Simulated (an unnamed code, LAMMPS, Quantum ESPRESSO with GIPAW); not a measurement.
# Si3Al4Sr2K4O16: from melt to NMR spectrum

Wanted: shifts and quadrupolar couplings for each kind of site, and the spectra that follow. The system is an aluminosilicate glass of 29 atoms, Si3Al4Sr2K4O16.

## (1) Melt and quench

A disordered network takes many picoseconds of dynamics to form, which is cheap only with a classical potential.

3 SiO2, 2 Al2O3, 2 SrO and 2 K2O are placed at random in a cube, melted at 3500 K and cooled at 20 K/ps under a pair potential with partial charges, then annealed from 600 K and put through a short minimisation. The parameters are a working set for making starting structures, not a validated force field for this composition.

Input file glass.data:

```
glass

29 atoms
5 atom types

0 7.5654 xlo xhi
0 7.5654 ylo yhi
0 7.5654 zlo zhi

Masses

1 28.085 # Si
2 26.982 # Al
3 87.620 # Sr
4 39.098 # K
5 15.999 # O

Atoms # charge

1 1 2.4000 2.2623 7.1784 2.0165
2 1 2.4000 4.2552 0.3076 2.7429
3 1 2.4000 3.3800 3.8527 1.5154
4 2 1.8000 5.7486 0.6654 3.9521
5 2 1.8000 0.7651 3.6141 7.3259
6 2 1.8000 3.0857 1.0638 5.0082
7 2 1.8000 5.4296 5.5001 6.4956
8 3 1.2000 2.5027 2.6666 0.1312
9 3 1.2000 5.3143 3.7408 4.1088
10 4 0.6000 3.3761 2.5325 3.8191
11 4 0.6000 7.4196 1.3437 3.9473
12 4 0.6000 6.0405 1.0744 0.9169
13 4 0.6000 1.1301 5.9827 6.3479
14 5 -1.2000 0.2142 4.8781 2.7040
15 5 -1.2000 2.0249 3.2794 5.5021
16 5 -1.2000 2.7948 1.5211 1.6833
17 5 -1.2000 4.0983 0.0108 0.9294
18 5 -1.2000 5.9581 6.3997 3.4945
19 5 -1.2000 2.8239 5.7226 0.5777
20 5 -1.2000 6.9182 1.5719 5.7890
21 5 -1.2000 2.7718 6.6534 6.4876
22 5 -1.2000 3.6065 4.8720 3.6553
23 5 -1.2000 0.8383 7.2519 3.7344
24 5 -1.2000 7.3388 3.7953 5.1487
25 5 -1.2000 6.9854 4.9603 0.5379
26 5 -1.2000 0.3134 2.7954 2.8899
27 5 -1.2000 6.9474 6.3896 5.9698
28 5 -1.2000 4.6278 0.6768 6.6501
29 5 -1.2000 4.6620 2.1574 0.1919
```

Input file in.glass:

```
units metal
atom_style charge
boundary p p p
read_data glass.data
pair_style hybrid/overlay coul/dsf 0.25 8.0 pedone 5.5
pair_coeff * * coul/dsf
pair_coeff 1 1 pedone 0 1 1 20 # Si-Si
pair_coeff 1 2 pedone 0 1 1 20 # Si-Al
pair_coeff 1 3 pedone 0 1 1 20 # Si-Sr
pair_coeff 1 4 pedone 0 1 1 20 # Si-K
pair_coeff 1 5 pedone 0.340554 2.0067 2.1 1 # Si-O
pair_coeff 2 2 pedone 0 1 1 20 # Al-Al
pair_coeff 2 3 pedone 0 1 1 20 # Al-Sr
pair_coeff 2 4 pedone 0 1 1 20 # Al-K
pair_coeff 2 5 pedone 0.361581 1.900442 2.164818 0.9 # Al-O
pair_coeff 3 3 pedone 0 1 1 20 # Sr-Sr
pair_coeff 3 4 pedone 0 1 1 20 # Sr-K
pair_coeff 3 5 pedone 0.019623 1.886 3.32833 3 # Sr-O
pair_coeff 4 4 pedone 0 1 1 20 # K-K
pair_coeff 4 5 pedone 0.011612 2.062605 3.305308 5 # K-O
pair_coeff 5 5 pedone 0.042395 1.379316 3.618701 22 # O-O
neigh_modify every 1 delay 0 check yes one 4000
minimize 1e-6 1e-6 300 3000
reset_timestep 0
timestep 0.001
velocity all create 3500 221 mom yes rot yes
thermo_style custom step temp pe press vol density
thermo 5000
fix 1 all nvt temp 3500 3500 0.1
run 20000
unfix 1
timestep 0.002
thermo 6666
dump 1 all custom 16000 quench.dump id type xs ys zs
dump_modify 1 sort id
fix 2 all nvt temp 3500 300 0.1
run 80000
unfix 2
undump 1
thermo 2500
fix 3 all npt temp 600 300 0.1 iso 1.0 1.0 1.0
run 15000
unfix 3
fix 4 all box/relax iso 0.0
minimize 1e-10 1e-8 2000 20000
write_dump all custom final.dump id type xs ys zs modify sort id
```

Launch:

```sh
$ lmp -in in.glass -log none -nocite
```

Numbers of over 12 decimals in the logs are rounded to 6 here.

The program printed:

```text
LAMMPS
  orthogonal box = (0 0 0) to (7.5654 7.5654 7.5654)
  29 atoms
   Step          Temp          E_pair         E_mol          TotEng         Press
         0   0             -148.89657      0             -148.89657      349684.74
       124   0             -339.03483      0             -339.03483     -8359.3477
Loop on 1 procs for 124 steps with 29 atoms
Minimization stats:
  Stopping criterion = linesearch alpha is zero
  Energy initial, next-to-last, final =
     -148.896567684007  -339.034833985191  -339.034833985191
   Step          Temp          PotEng         Press          Volume        Density
         0   3500          -339.03483      22888.07       433.00777      2.9904466
      5000   3592.5076     -321.48648      50215.469      433.00777      2.9904466
     10000   4096.0544     -327.37951      109632.36      433.00777      2.9904466
     15000   3697.6348     -326.35329      79569.734      433.00777      2.9904466
     20000   3204.5108     -326.87389      7420.1881      433.00777      2.9904466
Loop on 1 procs for 20000 steps with 29 atoms
   Step          Temp          PotEng         Press          Volume        Density
     20000   3204.5108     -326.87389      7420.1881      433.00777      2.9904466
     26664   2519.2062     -324.16904      54700.749      433.00777      2.9904466
     33330   3410.9679     -328.73438      8005.8996      433.00777      2.9904466
     39996   2523.8876     -331.67078      21355.602      433.00777      2.9904466
     46662   3135.5925     -331.50386      33677.456      433.00777      2.9904466
     53328   2295.6379     -332.42818      37593.212      433.00777      2.9904466
     59994   1995.8691     -334.47115      15616.958      433.00777      2.9904466
     66660   2190.4149     -335.2982       61602.082      433.00777      2.9904466
     73326   1448.6562     -337.39066      11075.355      433.00777      2.9904466
     79992   1202.9849     -337.15126     -2304.5555      433.00777      2.9904466
     86658   765.96094     -338.02566      10515.734      433.00777      2.9904466
     93324   682.6807      -339.14284     -10561.649      433.00777      2.9904466
     99990   296.80377     -340.29973      16932.271      433.00777      2.9904466
    100000   334.23077     -340.3927       8616.5394      433.00777      2.9904466
Loop on 1 procs for 80000 steps with 29 atoms
   Step          Temp          PotEng         Press          Volume        Density
    100000   334.23077     -340.3927       8616.5394      433.00777      2.9904466
    102500   488.87201     -339.83326     -16889.099      431.1931       3.0030318
    105000   473.56172     -340.17102      27721.657      424.25198      3.0521639
    107500   467.34648     -340.01021      20444.344      429.66059      3.013743
    110000   490.99477     -340.28641     -11986.977      416.65399      3.1078224
    112500   372.95651     -340.55607     -15359.452      416.19277      3.1112664
    115000   368.65741     -340.87059     -15463.35       419.56717      3.0862438
Loop on 1 procs for 15000 steps with 29 atoms
WARNING: Energy due to 1 extra global DOFs will be included in minimizer energies
   Step          Temp          PotEng         Press          Volume        Density
    115000   368.65741     -340.87059     -15463.35       419.56717      3.0862438
    115279   368.65741     -341.9669       3643.681       409.64611      3.1609884
Loop on 1 procs for 279 steps with 29 atoms
Minimization stats:
  Stopping criterion = energy tolerance
  Energy initial, next-to-last, final =
     -340.870585702101  -341.966904294584  -341.966904308896
```

## (2) Relaxing the model

Shieldings move by ppm for hundredths of an ångström, so the atoms must first be relaxed by DFT. The cell keeps its cubic shape and may change its volume.

This step: DFT, PBE, plane-wave PAW, default files, scalar-relativistic, relaxation (unnamed code).

Input file input.yaml:

```yaml
crystal:
  lattice:
    - [7.4268207847, 0.0, 0.0]
    - [0.0, 7.4268207847, 0.0]
    - [0.0, 0.0, 7.4268207847]
  atoms:
    - { symbol: Si, position: [0.248212, 0.715299, 0.043135] }
    - { symbol: Si, position: [0.480529, 0.053818, 0.102915] }
    - { symbol: Si, position: [0.042592, 0.842548, 0.700497] }
    - { symbol: Al, position: [0.760072, 0.105348, 0.812332] }
    - { symbol: Al, position: [0.118144, 0.567927, 0.393594] }
    - { symbol: Al, position: [0.803636, 0.366396, 0.513241] }
    - { symbol: Al, position: [0.479892, 0.456777, 0.249248] }
    - { symbol: Sr, position: [0.964066, 0.063944, 0.276707] }
    - { symbol: Sr, position: [0.794649, 0.565971, 0.998491] }
    - { symbol: K, position: [0.671518, 0.772941, 0.473125] }
    - { symbol: K, position: [0.400809, 0.227776, 0.563153] }
    - { symbol: K, position: [0.486808, 0.756028, 0.697281] }
    - { symbol: K, position: [0.20521, 0.304015, 0.846478] }
    - { symbol: O, position: [0.535217, 0.092057, 0.895674] }
    - { symbol: O, position: [0.165347, 0.719515, 0.842701] }
    - { symbol: O, position: [0.752675, 0.144812, 0.577368] }
    - { symbol: O, position: [0.423971, 0.589776, 0.056196] }
    - { symbol: O, position: [0.641424, 0.952561, 0.191709] }
    - { symbol: O, position: [0.885949, 0.222105, 0.962546] }
    - { symbol: O, position: [0.720678, 0.485913, 0.686747] }
    - { symbol: O, position: [0.351356, 0.563664, 0.41209] }
    - { symbol: O, position: [0.698412, 0.447004, 0.314771] }
    - { symbol: O, position: [0.094346, 0.636352, 0.168345] }
    - { symbol: O, position: [0.302189, 0.916581, 0.102837] }
    - { symbol: O, position: [0.029741, 0.368158, 0.452938] }
    - { symbol: O, position: [0.856703, 0.881065, 0.804052] }
    - { symbol: O, position: [0.152997, 0.011567, 0.652659] }
    - { symbol: O, position: [0.015615, 0.732289, 0.519] }
    - { symbol: O, position: [0.419458, 0.236905, 0.198885] }
  symmetry: { detect: false }
kpoints:
  mp_grid: { grid: [2, 2, 2] }
scf:
  occupations: { method: fermi_dirac, width: 0.05 }
hamiltonian:
  xc: pbe
output:
  forces: true
  stress: true
relax:
  f_tol: 0.04
  max_steps: 100
  escape_saddle: false
  cell: { stress_tol: 0.6, fix: [shape] }
```

Launch:

```sh
$ dft run input.yaml --threads 4 --pin off --max-ram 8192MiB --backend cpu --events-out ev --progress --plain --runs-dir out
```

The program printed:

```text
Engine: dft, aarch64-unknown-linux-gnu
Pseudopotentials: kind: paw
Pseudopotential: Si, paw, valence charge 4, recommended cutoff 420 eV (normal), Si.paw
Pseudopotential: Al, paw, valence charge 3, recommended cutoff 420 eV (normal), Al.paw
Pseudopotential: Sr, paw, valence charge 10, recommended cutoff 420 eV (normal), Sr.paw
Pseudopotential: K, paw, valence charge 9, recommended cutoff 420 eV (normal), K.paw
Pseudopotential: O, paw, valence charge 6, recommended cutoff 420 eV (normal), O.paw
Functional definition: PBE
  parameter kappa = 0.804
  parameter beta = 0.066725
  exchange = pbe_x(kappa = kappa, mu = beta*pi^2/3)
  correlation = pbe_c(beta = beta)
Crystal: 29 atoms, lattice volume = 409.646 Å³
Basis set: ecut = 420 eV, 8121 PW (Γ), exchange–correlation on 100×100×100 points (8 copies of the dense FFT grid, shifted against one another)
Bands: 117, of which v1, the nominal top of the filled ones, is band 88 counted from 1 (87 counted from 0)
Symmetry: 1 space group operations
k-points: 8
Non-local potential: Si, projectors of the file, l = 0: 2, l = 1: 2, l = 2: 2
Non-local potential: Al, projectors of the file, l = 0: 2, l = 1: 2, l = 2: 1
Non-local potential: Sr, projectors of the file, l = 0: 3, l = 1: 2, l = 2: 2
Non-local potential: K, projectors of the file, l = 0: 3, l = 1: 2, l = 2: 2
Non-local potential: O, projectors of the file, l = 0: 2, l = 1: 2, l = 2: 1
PAW form: soft (Blöchl's): semilocal exchange-correlation on the pseudo side does not see the compensation charge
PAW one-centre angular grid: Si, 110 points (default); XC on 64 Gauss nodes
PAW one-centre angular grid: Al, 110 points (default); XC on 64 Gauss nodes
PAW one-centre angular grid: Sr, 110 points (default); XC on 64 Gauss nodes
PAW one-centre angular grid: K, 110 points (default); XC on 64 Gauss nodes
PAW one-centre angular grid: O, 110 points (default); XC on 64 Gauss nodes
Initial density: superposition of atomic densities (neutral atoms: chi_scale 0, normalization atom), corrected by the library's trained network
Initial wavefunctions: pseudopotential atomic-orbital guess
Functional: x = pbe(κ = 0.804, μ = 0.219515), c = pbe(β = 0.066725)
SCF iter   1: F=—  HF=-26409.377705 eV  |F-HF|=—  |Δ(HF+E_count)|=         —  Δρ=5.89e-3  dr2=3.56e-1  ethr=1.77e-3  ⟨swp⟩=8.6  Hψ=4984  notcnv=0  defer=65
preconditioner: auto → Resta (q_TF=auto, 2.370 Å⁻¹)  ε∞=3.4  [insulator: Δε(μ)=3.112 eV  Ē_g=15.273 eV  σ=0.050 eV  W_gap=1.00  n_scr=80 (ndim 8)  ℏωp=23.5 eV  f_vac=0.057  D(μ)=0.00/eV (n_scr^D=0)  ε∞_Penn≈3.4]
SCF iter   2: F=—  HF=-26409.288915 eV  |F-HF|=—  |Δ(HF+E_count)|=   8.88e-2  Δρ=2.97e-3  dr2=1.05e-1  ethr=2.02e-4  ⟨swp⟩=2.4  Hψ=1619  notcnv=0  defer=183
SCF iter   3: F=—  HF=-26409.258871 eV  |F-HF|=—  |Δ(HF+E_count)|=   3.00e-2  Δρ=2.71e-3  dr2=3.31e-2  ethr=5.96e-5  ⟨swp⟩=2.8  Hψ=1497  notcnv=0  defer=183
SCF iter   4: F=—  HF=-26409.250913 eV  |F-HF|=—  |Δ(HF+E_count)|=   7.96e-3  Δρ=7.28e-4  dr2=2.70e-3  ethr=1.88e-5  ⟨swp⟩=2.0  Hψ=1287  notcnv=0  defer=183
SCF iter   5: F=—  HF=-26409.250818 eV  |F-HF|=—  |Δ(HF+E_count)|=   9.46e-5  Δρ=4.22e-4  dr2=6.34e-4  ethr=1.53e-6  ⟨swp⟩=2.1  Hψ=1337  notcnv=0  defer=182
SCF iter   6: F=—  HF=-26409.250766 eV  |F-HF|=—  |Δ(HF+E_count)|=   5.24e-5  Δρ=1.23e-4  dr2=5.84e-5  ethr=3.60e-7  ⟨swp⟩=2.0  Hψ=1406  notcnv=0  defer=182
SCF iter   7: F=—  HF=-26409.249782 eV  |F-HF|=—  |Δ(HF+E_count)|=   9.84e-4  Δρ=4.08e-5  dr2=7.80e-6  ethr=3.32e-8  ⟨swp⟩=2.0  Hψ=1467  notcnv=0  defer=182
SCF iter   8: F=—  HF=-26409.249788 eV  |F-HF|=—  |Δ(HF+E_count)|=   6.68e-6  Δρ=2.85e-5  dr2=2.77e-6  ethr=4.43e-9  ⟨swp⟩=2.0  Hψ=1406  notcnv=0  defer=182
SCF iter   9: F=—  HF=-26409.249789 eV  |F-HF|=—  |Δ(HF+E_count)|=   4.56e-7  Δρ=5.99e-6  dr2=1.99e-7  ethr=1.58e-9  ⟨swp⟩=2.0  Hψ=1406  notcnv=0  defer=182
[...]
SCF converged after 5 iterations
Free energy (F): -26412.955727 eV
Harris-Foulkes:  -26412.955727 eV  (|F-HF|=1.03e-8)
Internal energy: -26412.955727 eV  (E = F + TS)
E sigma→0 (E₀):  -26412.955727 eV
Fermi energy:    5.886288 eV
--- Per-component energies (eV) ---
  E_band       = -895.977327
  E_kinetic    = 4583.923728
  E_local      = -10885.727725  (includes V_loc(G=0)·N_el)
  E_nonlocal   = 1333.025094
  E_hartree    = 3821.459869
  E_xc         = -2411.790615
  E_vxc        = -2771.284109  (∫ρ·V_xc dr)
  E_paw        = -14461.437320  (= ΣΔE_a)
  E_vpaw       = -798.873095  (= ΣTr[D̂ρ^β])
  E_aug_tail   = 0.039918  (compensation charges beyond the density's cutoff)
  E_ewald      = -8392.448677
  E_smearing   = -0.000000  (= −TS)
  E_closure    = -0.000000  (closes the sum)
  Σ components = -26412.955727   (vs F -26412.955727, Δ=0.00e0)
--- Forces (eV/Å), atoms counted from 1 ---
  atom   1  Si     0.00912077    -0.00657016     0.01397816
  atom   2  Si    -0.00272663     0.00447840    -0.02386375
  atom   3  Si    -0.00189349     0.03661234    -0.02474767
  atom   4  Al    -0.02126727    -0.00405592     0.01752376
  atom   5  Al     0.00476031     0.00590956    -0.00329924
  atom   6  Al    -0.00166405     0.00095077    -0.02657691
  atom   7  Al     0.01625171     0.01378833    -0.01094043
  atom   8  Sr    -0.00507398     0.01088190    -0.00274624
  atom   9  Sr    -0.00337998    -0.00271351     0.01487934
  atom  10  K     -0.00315573     0.00062770    -0.00021581
  atom  11  K     -0.00411484     0.00178989     0.00788331
  atom  12  K      0.00641899    -0.01036345    -0.00182899
  atom  13  K      0.00787438    -0.00745818    -0.00416122
  atom  14  O      0.01662387     0.00105872     0.01403294
[...]
atom  25  O     -0.00684574     0.00119846     0.00389414
  atom  26  O      0.01653257     0.00253379    -0.01790961
  atom  27  O     -0.00442248    -0.01037368     0.00253232
  atom  28  O     -0.01084223    -0.02216039     0.02287506
  atom  29  O      0.01629282    -0.01285073    -0.00154922
  max |Σ_I F_I| component: 2.07e-5 eV/Å
--- Stress (GPa, compression-positive) ---
        0.530509       0.556628      -0.149249
        0.556633      -0.353163      -0.621555
       -0.149254      -0.621558      -0.136571
  P = ⅓ Tr σ = 0.0136 GPa (0.136 kbar)
--- Relaxed structure (15 steps of the walk, 14 accepted, 2 SCFs on fresh bases) ---
  F+E_penalty+E_count = -26412.95572726 eV   max|allowed force component| = 3.661e-2 eV/Å   (the final SCF, on the basis selected at the relaxed cell)
  cell:  # Å, volume = 458.6741 Å³
    - [7.712019, 0, 0]
    - [0, 7.712019, 0]
    - [0, 0, 7.712019]
  atoms:
    - { symbol: Si, position: [0.246990, 0.716888, 0.071828] }
    - { symbol: Si, position: [0.483608, 0.046539, 0.086093] }
    - { symbol: Si, position: [0.072506, 0.849539, 0.732206] }
    - { symbol: Al, position: [0.766684, 0.104166, 0.804983] }
    - { symbol: Al, position: [0.128715, 0.558659, 0.416380] }
    - { symbol: Al, position: [0.773448, 0.386306, 0.525897] }
    - { symbol: Al, position: [0.465750, 0.435899, 0.239892] }
    - { symbol: Sr, position: [0.893177, 0.163739, 0.234318] }
    - { symbol: Sr, position: [0.807021, 0.566624, 0.959197] }
    - { symbol: K, position: [0.758196, 0.786486, 0.446741] }
    - { symbol: K, position: [0.403925, 0.129659, 0.494478] }
    - { symbol: K, position: [0.445984, 0.726025, 0.694777] }
    - { symbol: K, position: [0.206239, 0.308761, 0.840158] }
    - { symbol: O, position: [0.552507, 0.048817, 0.885003] }
    - { symbol: O, position: [0.149553, 0.699977, 0.879558] }
    - { symbol: O, position: [0.737361, 0.165387, 0.584263] }
    - { symbol: O, position: [0.420862, 0.591803, 0.068900] }
    - { symbol: O, position: [0.634896, 0.985361, 0.217490] }
    - { symbol: O, position: [0.871555, 0.254876, 0.943589] }
    - { symbol: O, position: [0.711001, 0.537645, 0.677659] }
    - { symbol: O, position: [0.345814, 0.493561, 0.424710] }
    - { symbol: O, position: [0.685575, 0.424156, 0.302553] }
    - { symbol: O, position: [0.093814, 0.649164, 0.202257] }
    - { symbol: O, position: [0.306251, 0.917595, 0.108336] }
    - { symbol: O, position: [-0.00512523, 0.381479, 0.454211] }
    - { symbol: O, position: [0.874317, 0.891964, 0.801313] }
    - { symbol: O, position: [0.198537, 0.00958991, 0.713038] }
    - { symbol: O, position: [0.074075, 0.732941, 0.553975] }
    - { symbol: O, position: [0.398982, 0.235506, 0.144913] }
```

It took 1.7 min on 4 threads of Arm Neoverse V2, shared host; peak memory 1.5 GiB; 6.5 min of CPU time.

Relaxation path:

```csv
step,energy less that of the first step (eV),largest force component (eV/Å),pressure (GPa),volume (Å³)
1,0.0000,4.9247,9.61,409.65
2,-2.3219,1.1436,5.61,417.81
3,-3.0093,0.6163,0.83,434.95
4,-3.2223,0.4314,0.17,438.47
5,-3.3448,0.3565,-0.75,443.22
6,-3.4314,0.3520,-0.18,446.85
7,-3.4642,0.2567,-0.05,447.87
8,-3.4237,0.3535,-0.52,456.87
9,-3.4882,0.1390,0.30,449.55
10,-3.4957,0.0904,0.14,449.59
11,-3.4961,0.0419,-0.02,450.81
12,-3.4979,0.0295,0.02,450.35
13*,-3.6860,0.0289,0.70,450.35
14,-3.6758,0.0780,0.02,458.33
15,-3.6808,0.0675,-0.04,458.64
16,-3.6819,0.0365,-0.02,458.67
17*,-3.7059,0.0366,0.01,458.67
```

Relaxation steps marked * repeat the geometry before them on a plane-wave basis chosen anew for their cell, so energy and pressure can jump there. Relaxation step 8 was tried and not accepted.

```csv
cell as run,before,after,change
a (Å),7.427,7.712,+3.8 %
b (Å),7.427,7.712,+3.8 %
c (Å),7.427,7.712,+3.8 %
volume (Å³/atom),14.13,15.82,+12.0 %
```

The atoms that moved most (Å, as changes of fractional coordinates times the final cell):

| atom | dx | dy | dz | length |
| --- | --- | --- | --- | --- |
| Sr8 | -0.547 | 0.770 | -0.327 | 0.999 |
| K11 | 0.024 | -0.757 | -0.530 | 0.924 |
| K10 | 0.668 | 0.104 | -0.203 | 0.707 |
| O27 | 0.351 | -0.015 | 0.466 | 0.583 |
| O21 | -0.043 | -0.541 | 0.097 | 0.551 |
| O28 | 0.451 | 0.005 | 0.270 | 0.525 |
| O29 | -0.158 | -0.011 | -0.416 | 0.445 |
| O20 | -0.075 | 0.399 | -0.070 | 0.412 |

The relaxed structure:

```xyz
29
Lattice="7.7120 0.0000 0.0000 0.0000 7.7120 0.0000 0.0000 0.0000 7.7120" Properties=species:S:1:pos:R:3 pbc="T T T"
Si    1.9048    5.5287    0.5539
Si    3.7296    0.3589    0.6640
Si    0.5592    6.5517    5.6468
Al    5.9127    0.8033    6.2080
Al    0.9927    4.3084    3.2111
Al    5.9648    2.9792    4.0557
Al    3.5919    3.3617    1.8501
Sr    6.8882    1.2628    1.8071
Sr    6.2238    4.3698    7.3973
K     5.8472    6.0654    3.4453
K     3.1151    0.9999    3.8134
K     3.4394    5.5991    5.3581
K     1.5905    2.3812    6.4793
O     4.2609    0.3765    6.8252
O     1.1534    5.3982    6.7832
O     5.6865    1.2755    4.5058
O     3.2457    4.5640    0.5314
O     4.8963    7.5991    1.6773
O     6.7214    1.9656    7.2770
O     5.4833    4.1463    5.2261
O     2.6669    3.8064    3.2754
O     5.2872    3.2711    2.3333
O     0.7235    5.0064    1.5598
O     2.3618    7.0765    0.8355
O    -0.0395    2.9420    3.5029
O     6.7427    6.8788    6.1797
O     1.5311    0.0740    5.4990
O     0.5713    5.6525    4.2723
O     3.0770    1.8162    1.1176
```

(Part 1 of 3 ends here.)

[Banner, clock, file and message-heading lines were taken out of the pw.x and gipaw.x logs.]

[Logs are printed without paths, hosts, clocks, repeated set-up lines and the standing remarks that a program may print on its own settings, such as how far it seeks lower states.]

[Hosts, paths, dates, database ids (printed as entryN), source tags and the programs' standing remarks are cut or masked in the printed files.]

[Where a shifted k mesh is named, it is that of the shielding runs; field gradients and relaxations by the unnamed code can have run on the unshifted mesh.]

[This study's Quantum ESPRESSO runs used a patched development version (8.0dev).]
